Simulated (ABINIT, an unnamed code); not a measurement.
# SiPb2: vibrational entropy S against temperature, fitted and tested on a withheld row

The structure was built from a prototype and need not be the compound's stable phase.

System: SiPb2, 1 Si and 2 Pb in the cell, space group Fm-3m. Cell as run: a = 4.856, b = 4.856, c = 4.856 Å, angles 60.0, 60.0, 60.0°, 3 atoms.

Method: DFT LDA, scalar-relativistic, plane waves, HGH norm-conserving pseudopotentials (ABINIT 10.8.3). Settings shared by all rows: cutoff 20 Ha, 6×6×6 k-mesh, nonlocal form spherical harmonics, fermi-dirac occupations, smearing width 0.01 Ha, 2×2×2 q-mesh, DOS mesh 11×11×11. On other potentials, and in a cell that was not relaxed for them, the second run differs strongly on some modes. ABINIT HGH and the unnamed code, PseudoDojo differ by 9.5 cm⁻¹ in the root mean square and by 17.5 cm⁻¹ at most, 9.9 % of the highest mode compared (acoustic modes at Γ left out; ABINIT's values are those before the sum rule); the two use different potentials, and the cell was not relaxed for the second set. These are harmonic frequencies: anharmonic shifts and widths and the lattice's thermal expansion are left out. Spin-orbit coupling is left out, which can matter for the heavy elements here. The HGH files keep few electrons and have no core correction, which is cheap but rough for Pb.

Harmonic thermodynamic functions per atom, summed over the density of states scaled to three modes an atom; melting is ignored.

Results; the value marked ? is withheld:

| temperature (K) | vibrational entropy S (J/mol-atom/K) |
| --- | --- |
| 0 | 0.00 |
| 50 | 13.26 |
| 100 | 26.28 |
| 200 | 42.12 |
| 300 | 51.94 |
| 400 | ? |
| 500 | 64.52 |
| 600 | 69.04 |
| 700 | 72.87 |
| 800 | 76.19 |
| 900 | 79.12 |
| 1000 | 81.75 |

Choose a law, fit it, and give the withheld vibrational entropy S (temperature = 400 K).

**Law.** At high temperature the harmonic entropy is S = 3R [ln(T/θ₀) + 1] + b/T², with kθ₀ the geometric mean of ħω, so S − 3R ln T is a straight line in 1/T² (3R = 24.943 J/(mol K), T in K). Only rows from 300 K up are used. In symbols, S − 3R ln T = c0 + c1 (10⁴/T²), with vibrational entropy S in J/mol-atom/K.

**Fit.** Least squares on 7 rows: the means are 0.0338953 for 10⁴/T² and -90.5053 for S − 3R ln T; the sums about the means are Sxx = 0.00758787 and Sxy = 0.0169568. So c1 = Sxy/Sxx = 2.2347 and c0 = -90.5053 − c1 × 0.0338953 = -90.5811.

| temperature (K) | 10⁴/T² | S − 3R ln T | computed | fit | computed − fit |
| --- | --- | --- | --- | --- | --- |
| 300 | 0.11111 | -90.3317 | 51.94 | 51.939 | 0.001 |
| 500 | 0.04 | -90.4935 | 64.52 | 64.522 | -0.002 |
| 600 | 0.027778 | -90.5212 | 69.04 | 69.042 | -0.002 |
| 700 | 0.020408 | -90.5362 | 72.87 | 72.871 | -0.001 |
| 800 | 0.015625 | -90.5469 | 76.19 | 76.191 | -0.001 |
| 900 | 0.012346 | -90.5549 | 79.12 | 79.121 | -0.001 |
| 1000 | 0.01 | -90.5529 | 81.75 | 81.744 | 0.006 |

The intercept is 3R (1 − ln θ₀), so θ₀ = exp(1 − c0/3R) = 103 K, or 71.4 cm⁻¹.

**Prediction.** At temperature = 400 K, 10⁴/T² = 0.0625, the fit gives S − 3R ln T = -90.4414, so the law predicts 59.006 J/mol-atom/K. The computed value is 59.01 J/mol-atom/K, within one unit of its last digit of the prediction. The row lies between fitted rows, so this is an interpolation.

Measured cost of this study's runs, whether or not they are used above (ABINIT, LDA, SiPb2, 3 atoms, k-mesh 6×6×6, cutoff 20 Ha), on shared hosts:

| run | q-mesh | hardware | wall time |
| --- | --- | --- | --- |
| single point | – | 4 MPI ranks of Arm Neoverse V1 | 5.2 s |
| phonons by linear response | 2×2×2 | 4 MPI ranks of Arm Neoverse V1 | 5 min |
| phonon density of states | 2×2×2 | 1 thread of Arm Neoverse V1 | 0.59 s |

Each time is that of one step. Some steps read the files of earlier runs, which need not all be listed here.

[Hosts, paths, dates, database ids (printed as entryN), source tags and the programs' standing remarks are cut or masked in the printed files.]
